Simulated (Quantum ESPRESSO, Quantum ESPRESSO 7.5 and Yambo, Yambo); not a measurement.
**BP (honeycomb monolayer): Bethe-Salpeter spectra with Yambo**

Wanted: excitons and ε₂ of BP (honeycomb monolayer), with cost.

Calculated with Quantum ESPRESSO 7.5 and Yambo 5.3.0; PBE and many-body steps on it, plane waves.

**1. Set-up**

The cell holds 2 atoms: 1 B and 1 P. Its edges and angles: a = 3.213 Å, b = 3.213 Å, c = 14.000 Å, α = 90.0°, β = 90.0°, γ = 120.0°. Vacuum lies along c.

The structure was relaxed with PBE. The runs that relaxed it are not among those shown.

**2. Empty states on the mesh, 6×6×1 mesh, 62 bands**

This step: Quantum ESPRESSO 7.5; DFT, PBE, plane waves, norm-conserving pseudopotentials.

The sums over transitions need many empty states on a uniform mesh; this step solves for them.

Contents of pw.in:

```
&control
  calculation = 'nscf'
  prefix = 'x'
  outdir = 'o'
  pseudo_dir = 'pseudo'
/
&system
  ibrav = 0
  nat = 2
  ntyp = 2
  ecutwfc = 68.0
  nbnd = 62
  force_symmorphic = .true.
/
&electrons
  conv_thr = 1e-9
  electron_maxstep = 80
  diago_full_acc = .true.
  diago_thr_init = 5e-6
/
ATOMIC_SPECIES
  B 10.81 B.upf
  P 30.974 P.upf
CELL_PARAMETERS angstrom
  3.2130030630 -0.0000000003 0.0000000000
  -1.6065015313 2.7825422751 0.0000000000
  0.0000000000 0.0000000000 14.0000000000
ATOMIC_POSITIONS crystal
  B 0.3333333333 0.6666666667 0.5000000000
  P 0.6666666667 0.3333333333 0.5000000000
K_POINTS automatic
  6 6 1 0 0 0
```

Launch:

```
> OMP_NUM_THREADS=1 mpirun -n 8 pw.x -nk 4 -in pw.in > pw.out
```

Log:

```text
Program PWSCF v.7.5 starts

     This program is part of the open-source Quantum ESPRESSO suite
     for quantum simulation of materials; please cite
         "P. Giannozzi et al., J. Phys.:Condens. Matter 21 395502 (2009);
         "P. Giannozzi et al., J. Phys.:Condens. Matter 29 465901 (2017);
         "P. Giannozzi et al., J. Chem. Phys. 152 154105 (2020);
     in publications or presentations arising from this work. More details at

     Atomic positions and unit cell read from directory:
     o/x.save/

     Message from routine setup:
[...]
k = 0.0000 0.3849 0.0000 (  7982 PWs)   bands (ev):

[...]
23.1323  25.0372  25.7137  25.8093  25.8853  25.9201  26.7398  27.6152
    27.6415  28.9731  29.1789  29.3134  30.6230  30.8554  31.0283  31.0326
    31.6431  31.7525  31.8995  32.0926  32.9644  33.3525

          k =-0.0000-0.5774 0.0000 (  8014 PWs)   bands (ev):

     [... further k-points ...]

     highest occupied, lowest unoccupied level (ev):    -2.4907   -1.5921

     XML data file, pseudopotentials, collected wavefunctions

=------------------------------------------------------------------------------=
   JOB DONE.
=------------------------------------------------------------------------------=
```

Wall time 4.2 s (8 MPI ranks of Arm Neoverse V1, shared host); peak memory 0.56 GiB.

This step gave:

| Quantity | Value |
| --- | --- |
| gap | 0.8986 eV |
| k of the valence top | 0.3333, 0.3333, 0 |
| k of the conduction bottom | 0.3333, 0.3333, 0 |
| least direct gap | 0.8986 eV |
| k points computed | 7 |
| lowest point of the top converged band, above the valence top | 32.52 eV |

On this mesh the gap is 0.899 eV.

The density comes from a self-consistent run that is not shown.

**3. Conversion and set-up**

This step: Yambo 5.3.0; conversion and set-up on PBE, plane waves, norm-conserving pseudopotentials.

The states are converted to the many-body program's format and the q mesh is built.

Launch:

```
> (cd o/x.save; p2y > p2y.log; mv SAVE ../..); yambo > setup.log
```

Log:

```text
 Yambo, version 5.3.0

 [02] CORE Variables Setup
 =========================

  [02.01] Unit cells
  ==================

  Cell kind             :  HCP
  Atoms in the cell     :  B  P
  number of B  atoms    :  1
  number of P  atoms    :  1

  List of atomic masses
  Mass of B     :  10.81000
  Mass of P     :  30.97400

  List of atomic coordinates    : [cc]
  B1       : -0.51621E-10   3.5055       13.228      order 1
  P1       :   3.03585   1.75275  13.22808  order 2

  Alat factors          :   6.07170   5.25824  26.45617 [a.u.]
  Direct lattice volume :  844.6515 [a.u.]
[...]
BZ  Q-points                                      :   36

 K/Q-points units:
 rlu = crystal or reduced units; cc = cartesian coordinates; iku = interal k-units

 Q [1]          [rlu]:  0.000000  0.000000  0.000000
 Q [2]          [rlu]: -0.92494E-17  0.16667       0.0000
 Q [3]          [rlu]: -0.18499E-16  0.33333       0.0000
 Q [4]          [rlu]:  0.27748E-16 -0.50000       0.0000
 Q [5]          [rlu]:  0.166667  0.166667  0.000000
 Q [6]          [rlu]:  0.166667  0.333333  0.000000
 Q [7]          [rlu]:  0.333333  0.333333  0.000000

  [03.01] X indexes
  =================

   [03.01.01] Sigma indexes
   ========================

 [06] Game Over & Game summary
```

**4. Screening and self-energy, 6×6×1 mesh, 62 bands, screening to 108.8 eV**

Now the one-shot GW correction: screening in the RPA, then the self-energy of the levels asked for.

This step: G0W0 on PBE, plane waves, norm-conserving pseudopotentials.

Contents of gw1.in:

```
HF_and_locXC
gw0
dyson
ppa
em1d
rim_cut
rim_w
RandQpts= 3000000
RandGvec= 100 RL
CUTGeo= "slab z"
RandGvecW= 9 RL
EXXRLvcs= 68 Ry
VXCRLvcs= 272 Ry
Chimod= "HARTREE"
% BndsRnXp
 1 | 62 |
%
NGsBlkXp= 8 Ry
% LongDrXp
 1 | 1 | 0 |
%
% GbndRnge
 1 | 62 |
%
DysSolver= "n"
ExtendOut
PPAPntXp= 27.21138 eV
% QPkrange
 7 | 7 | 3 | 6 |
 1 | 1 | 3 | 6 |
%
```

Launch:

```
> OMP_NUM_THREADS=2 mpirun -n 4 yambo -F gw1.in -J gw1 -C gw1 > gw1.log
```

Log:

```text
 Yambo, version 5.3.0

 [02] CORE Variables Setup
 =========================

  [... cell, symmetries and grids as in the set-up ...]

  [02.05] Energies & Occupations
  ==============================

  [X] === General ===
  [X] Electronic Temperature                        :  0.000000  0.000000 [eV K]
  [X] Bosonic    Temperature                        :  0.000000  0.000000 [eV K]
  [X] Finite Temperature mode                       : no
  [X] El. density                                   :  0.63916E+23 [cm-3]
[...]
QP @ state[ 1 ] b range                          :   3   6
  QP @ state[ 2 ] K range                          :   7   7
  QP @ state[ 2 ] b range                          :   3   6
  GF energies kind                                 : Perdew, Burke & Ernzerhof(X)+Perdew, Burke & Ernzerhof(C)
  GF WF`s kind                                     : Perdew, Burke & Ernzerhof(X)+Perdew, Burke & Ernzerhof(C)
  Xs energies kind                                 : Perdew, Burke & Ernzerhof(X)+Perdew, Burke & Ernzerhof(C)
  Xs WF`s kind                                     : Perdew, Burke & Ernzerhof(X)+Perdew, Burke & Ernzerhof(C)

 [14] Game Over & Game summary
```

Numbers from this step:

```yaml
g0w0_gap_on_the_points_computed: 1.844 eV
starting_gap_on_the_mesh: 0.8986 eV
k_of_the_valence_top: 0.3333, 0.3333, 0
k_of_the_conduction_bottom: 0.3333, 0.3333, 0
least_direct_g0w0_gap_on_the_computed_points: 1.844 eV
```

The gap on the mesh goes from 0.90 eV to 1.84 eV, a correction of +0.95 eV.

The gap opens by 0.946 eV; the next steps shift the empty bands rigidly by 0.946 eV.

**5. Empty states on the mesh, 6×6×1 mesh, 18 bands**

This step: Quantum ESPRESSO 7.5; DFT, PBE, plane waves, norm-conserving pseudopotentials.

Changes to pw.in since step 2:

```diff
@@ -11,3 +11,3 @@
   ecutwfc = 68.0
-  nbnd = 62
+  nbnd = 18
   force_symmorphic = .true.
```

Launch:

```
> OMP_NUM_THREADS=1 mpirun -n 8 pw.x -nk 4 -in pw.in > pw.out
```

Log:

```text
[banner, memory and clock lines left out]
Program PWSCF v.7.5 starts

     Atomic positions and unit cell read from directory:
     o/x.save/

     Message from routine setup:
     using ibrav=0 with symmetry is DISCOURAGED, use correct ibrav instead

     bravais-lattice index     =            0
     lattice parameter (alat)  =       6.0717  a.u.
     unit-cell volume          =     844.6515 (a.u.)^3
     number of atoms/cell      =            2
     number of atomic types    =            2
     number of electrons       =         8.00
[...]
k = 0.0000 0.1925 0.0000 (  7968 PWs)   bands (ev):

   -15.7574  -6.1733  -5.9529  -4.8311   1.4594   1.8674   3.1026   3.6205
     3.7323   4.2419   4.9016   6.0960   6.6986  10.1862  10.2553  11.3164
    11.5068  12.3045

          k = 0.0000 0.3849 0.0000 (  7982 PWs)   bands (ev):

   -14.5685  -8.9472  -5.7731  -4.8722   0.6758   1.0408   3.3456   4.6710
     5.2056   7.1781   7.2202   7.4773   8.4980   9.0315   9.2820  10.5469
    11.4233  11.9301

          k =-0.0000-0.5774 0.0000 (  8014 PWs)   bands (ev):

     [... further k-points ...]

     highest occupied, lowest unoccupied level (ev):    -2.4907   -1.5921

     XML data file, pseudopotentials, collected wavefunctions
```

Wall time 1.7 s (8 MPI ranks); peak memory 0.06 GiB.

Numbers from this step:

| Property | Result |
| --- | --- |
| gap | 0.8986 eV |
| k of the valence top | 0.3333, 0.3333, 0 |
| k of the conduction bottom | 0.3333, 0.3333, 0 |
| least direct gap | 0.8986 eV |
| k points computed | 7 |
| lowest point of the top converged band, above the valence top | 12.38 eV |

On this mesh the gap is 0.899 eV.

**6. Conversion and set-up**

This step: Yambo 5.3.0; conversion and set-up on PBE, plane waves, norm-conserving pseudopotentials.

Launch:

```
> (cd o/x.save; p2y > p2y.log; mv SAVE ../..); yambo > setup.log
```

Log:

```text
 Yambo, version 5.3.0

 [02] CORE Variables Setup
 =========================

  [02.01] Unit cells
  ==================

  Cell kind             :  HCP
  Atoms in the cell     :  B  P
  number of B  atoms    :  1
  number of P  atoms    :  1

  List of atomic masses
  Mass of B     :  10.81000
  Mass of P     :  30.97400

  List of atomic coordinates    : [cc]
  B1       : -0.51621E-10   3.5055       13.228      order 1
  P1       :   3.03585   1.75275  13.22808  order 2

  Alat factors          :   6.07170   5.25824  26.45617 [a.u.]
  Direct lattice volume :  844.6515 [a.u.]
[...]
BZ  Q-points                                      :   36

 K/Q-points units:
 rlu = crystal or reduced units; cc = cartesian coordinates; iku = interal k-units

 Q [1]          [rlu]:  0.000000  0.000000  0.000000
 Q [2]          [rlu]: -0.92494E-17  0.16667       0.0000
 Q [3]          [rlu]: -0.18499E-16  0.33333       0.0000
 Q [4]          [rlu]:  0.27748E-16 -0.50000       0.0000
 Q [5]          [rlu]:  0.166667  0.166667  0.000000
 Q [6]          [rlu]:  0.166667  0.333333  0.000000
 Q [7]          [rlu]:  0.333333  0.333333  0.000000

  [03.01] X indexes
  =================

   [03.01.01] Sigma indexes
   ========================

 [06] Game Over & Game summary
```

(Part 1 of 5 ends here.)

[Paths, hosts, dates, memory and timing lines, banners, echoed tables and standing remarks are left out of the program output.]

[Logs are printed without paths, hosts, clocks, repeated set-up lines and the standing remarks that a program may print on its own settings, such as how far it seeks lower states.]

[Runs of the session that timed out or met a known fault of the program may be left out.]

[Hosts, paths, dates, database ids (printed as entryN), source tags and the programs' standing remarks are cut or masked in the printed files.]
